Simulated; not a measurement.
# Band line-up and gap of 1T-SnS₂ under Al₂SSe by Anderson's rule

When two semiconducting sheets are stacked, the order of their band edges decides whether an excited electron and its hole settle in the same sheet or in different ones. A photodetector gains from separating them, a light emitter usually from keeping them together. Anderson's rule predicts the order from the free sheets alone. We apply it to 1T-SnS₂, a known layered semiconductor, lying under Al₂SSe, a hypothetical sheet with sulfur on one face and selenium on the other. We also ask whether correcting for the interface dipole improves the predicted gap.

## From free sheets to a common energy scale

Let $a$ be the lower sheet and $b$ the upper. A neutral, infinite sheet has no electric field outside it, so two sheets far apart share one flat vacuum level $E_{vac}$ in the space between them. Each band edge is tied to that level by

$$I = E_{vac}-E_v,\qquad \chi = E_{vac}-E_c .$$

A sheet with unlike faces has a different vacuum level on each side, and the one to use is that of the facing surface. If $W$ is this level measured from the Fermi level of the same free layer, and the edges are measured from the same Fermi level, then $I=W-E_v$ and $\chi=W-E_c$. The Fermi level, whose place inside a gap is a matter of convention, drops out.

Anderson's approximation is that $I$ and $\chi$ keep their free-sheet values on contact. The edges of the upper sheet then lie above those of the lower by

$$\Delta E_v = I_a-I_b,\qquad \Delta E_c=\chi_a-\chi_b .$$

The gap of the stack runs from the highest valence edge to the lowest conduction edge:

$$E_g^{A}=\min(I_a,I_b)-\max(\chi_a,\chi_b).$$

## The dipole step

Contact rearranges some charge. Let $V(z)$ be an electron's potential energy and $\bar\rho(z)$ the charge density averaged over the plane. Poisson's equation, $V''=e\bar\rho/\varepsilon_0$, integrated twice across a neutral system with no field outside, gives the vacuum level above less that below:

$$\Delta=-\frac{e}{\varepsilon_0}\int z\,\bar\rho(z)\,dz .$$

This is linear in the charge density. Whatever the free sheets don't account for therefore belongs to the rearranged charge:

$$\delta=\Delta_s-\Delta_a-\Delta_b .$$

We now assume that the whole step lies between the two sheets, so that it moves every level of the upper sheet by $\delta$. In the gap formula, $I_b$ and $\chi_b$ become $I_b-\delta$ and $\chi_b-\delta$.

## The numbers

All inputs are computed Kohn–Sham levels, potentials and relaxed lattices.

| quantity | symbol | value | unit | origin |
| --- | --- | --- | --- | --- |
| vacuum level on the top face of the free 1T-SnS₂ monolayer, above its Fermi level | $W_a$ | 5.966 | eV | computed [1] |
| its valence edge against the Fermi level | $E_{v,a}$ | −0.8021 | eV | computed [1] |
| its conduction edge against the Fermi level | $E_{c,a}$ | 0.7696 | eV | computed [1] |
| vacuum level on the bottom face of the free Al₂SSe monolayer, above its Fermi level | $W_b$ | 4.942 | eV | computed [1] |
| its valence edge against the Fermi level | $E_{v,b}$ | −1.057 | eV | computed [1] |
| its conduction edge against the Fermi level | $E_{c,b}$ | 1.005 | eV | computed [1] |
| vacuum level above less vacuum level below, the stack | $\Delta_s$ | 0.03790 | eV | computed [1] |
| vacuum level above less vacuum level below, the free 1T-SnS₂ sheet | $\Delta_a$ | 0 | eV | computed [1] |
| vacuum level above less vacuum level below, the free Al₂SSe sheet | $\Delta_b$ | 0.06990 | eV | computed [1] |
| smallest direct gap of the stack on the band path (the reference below is the smallest gap of any kind) | $E_g^{dir}$ | 1.531 | eV | computed [1] |
| share of the upper sheet in the states just inside the stack's valence edge, from the broadened local density of states | $w_v$ | 0.97 | – | computed [1] |
| share of the upper sheet in the states just inside the stack's conduction edge, from the broadened local density of states | $w_c$ | 0.0043 | – | computed [1] |
| lattice constant of free 1T-SnS₂ | $a_a$ | 3.666 | Å | computed [1] |
| lattice constant of free Al₂SSe | $a_b$ | 3.640 | Å | computed [1] |
| common lattice constant of the stack | $a_s$ | 3.648 | Å | computed [1] |

[1] Computed: unnamed code, plane-wave DFT, PBE-D3(BJ), built-in PAW.

For SnS₂, at its top face:

$$I_a=5.966-(-0.8021)=6.768\ \text{eV}$$

$$\chi_a=5.966-0.7696=5.196\ \text{eV}$$

For Al₂SSe, at its bottom face:

$$I_b=4.942-(-1.057)=5.999\ \text{eV}$$

$$\chi_b=4.942-1.005=3.937\ \text{eV}$$

The offsets are

$$\Delta E_v=6.768-5.999=0.769\ \text{eV}$$

$$\Delta E_c=5.196-3.937\approx1.26\ \text{eV}$$

Both edges of Al₂SSe lie above those of SnS₂. The line-up is staggered (type II), with holes going to Al₂SSe and electrons to SnS₂. The smaller ionisation energy is $I_b$ and the larger affinity is $\chi_a$, so

$$E_g^{A}=I_b-\chi_a=5.999-5.196=0.803\ \text{eV}.$$

The dipole step is

$$\delta=0.03790-0-0.06990=-0.0320\ \text{eV}.$$

The zero is the step of free SnS₂, whose two faces are equivalent. The negative sign of $\delta$ means that electrons have shifted downwards, towards SnS₂. This lowers the levels of Al₂SSe, including the valence edge that bounds the gap, and so widens the gap:

$$E_g^{A+\delta}=I_b-\chi_a-\delta=5.999-5.196-(-0.0320)=0.835\ \text{eV}.$$

| step | symbol | value | unit |
| --- | --- | --- | --- |
| ionisation energy of 1T-SnS₂ on the facing side | $I_a$ | 6.768 | eV |
| electron affinity of 1T-SnS₂ on the facing side | $\chi_a$ | 5.196 | eV |
| ionisation energy of Al₂SSe on the facing side | $I_b$ | 5.999 | eV |
| electron affinity of Al₂SSe on the facing side | $\chi_b$ | 3.937 | eV |
| valence edge of the upper sheet over that of the lower | $\Delta E_v$ | 0.769 | eV |
| conduction edge of the upper sheet over that of the lower | $\Delta E_c$ | 1.26 | eV |
| gap of the stack by the rule | $E_g^{A}$ | 0.803 | eV |
| interface dipole step | $\delta$ | −0.0320 | eV |
| gap with the upper sheet's levels moved by δ | $E_g^{A+\delta}$ | 0.835 | eV |

## Against the full bilayer

The reference is the band gap of the relaxed bilayer, computed with the same functional, PBE-D3(BJ), as the free sheets. It is not a measurement.

| quantity | model | reference value | unit | model less reference |
| --- | --- | --- | --- | --- |
| gap of the stack, Anderson's rule; reference: bands of the relaxed bilayer | 0.803 | 0.788 (a) | eV | +0.015 |
| gap of the stack, rule plus dipole step; same reference | 0.835 | 0.788 (a) | eV | +0.047 |

(a) Full calculation, as in [1].

The dipole step mends nothing here. The bare rule is 0.015 eV too high, and the correction raises the excess to 0.047 eV. The step is small beside the gap but about twice the original miss, so the bare rule owes part of its closeness to leaving out effects of opposite sign.

The fuller calculation supports the assignment of the edges. States at the valence edge have a share of 0.97 in the upper sheet, and those at the conduction edge only 0.0043. The valence edge lies between K and Γ both in the stack and in free Al₂SSe, and the conduction edge lies at M both in the stack and in free SnS₂. A change of valley is therefore not the cause of the miss.

Hybridisation between the two sheets is a likely cause. In second-order perturbation theory, a coupling $t$ to a state at distance $D$ mixes in a weight $w\approx(t/D)^2$ and shifts the level by $t^2/D\approx wD$. About 3% of the valence-edge state lies in SnS₂. If this comes from SnS₂ valence states, which are at least some 0.7 eV deeper, the edge is pushed up by roughly 0.02 eV. That narrows the gap and would explain about half of the 0.047 eV excess left after the dipole step. The full bands show a push of this kind at Γ: the out-of-plane valence state of Al₂SSe, almost level with an in-plane pair in the free layer, lies about 0.1 eV above that pair in the stack. For the valence edge itself the estimate is an argument, not a proof: orbital tails also count towards the 3%, and mixing with SnS₂ conduction states would push the other way.

Strain can't be dismissed, although the lattices nearly match. In the stack SnS₂ is compressed by 0.018 Å, about half a percent, and Al₂SSe is stretched by 0.008 Å. Band edges commonly move by several electronvolts per unit of biaxial strain, which makes a shift of a few hundredths of an electronvolt possible. At Γ the full bands put the lowest conduction state of SnS₂ about 0.1 eV higher, measured from the vacuum below, than in the free sheet. Strain and contact both enter that shift. A like shift at M, where the conduction edge lies, would widen the gap, but the value at Γ does not settle the one at M.

The placing of the dipole is also uncertain. If part of the step arises inside the two layers, moving all levels of Al₂SSe by the full $\delta$ may overcorrect.

## What a design can take from this

For choosing a pair of sheets that separates charge, the useful result is the sign of the two offsets. The smaller offset is 0.769 eV, so this choice can bear an error of a few tenths of an electronvolt in the relative levels. The staggered order is likely to survive better calculations, though the comparison above does not prove it.

Predicting the energy of light emitted across the interface is more demanding, since an error of 0.1 eV would already spoil the choice of a detector or filter. The agreement found here does not give that accuracy. A semilocal functional makes gaps too small in estimate and reference alike, often by several tenths of an electronvolt or more. Better levels for the free sheets would not be enough by themselves, because each sheet also screens charges in the other and so narrows its gap, an effect missing from both sides of this test. An emission energy further requires the binding energy of the electron–hole pair.

The gap is also indirect, so light couples to it weakly without help from phonons or defects. The smallest direct gap on the computed band path is 1.531 eV. An optical experiment should therefore not expect strong absorption to begin at the stack's smallest gap.

Wall times in the study that this comes from, which may hold more runs than are used here (SCF, bands and DOS, PBE-D3(BJ), k-mesh 18×18×1, cutoff 420 eV), on shared hosts:

| formula | atoms | hardware | wall time |
| --- | --- | --- | --- |
| Al2SnSeS3 | 7 | 4 threads of Arm Neoverse V1 | 44 s |
| SnS2 | 3 | 2 threads of AMD EPYC 9R45 (Zen 5) | 3.8 s |
| Al2SeS | 4 | 2 threads of Intel Xeon 6975P-C (Granite Rapids) | 8.3 s |
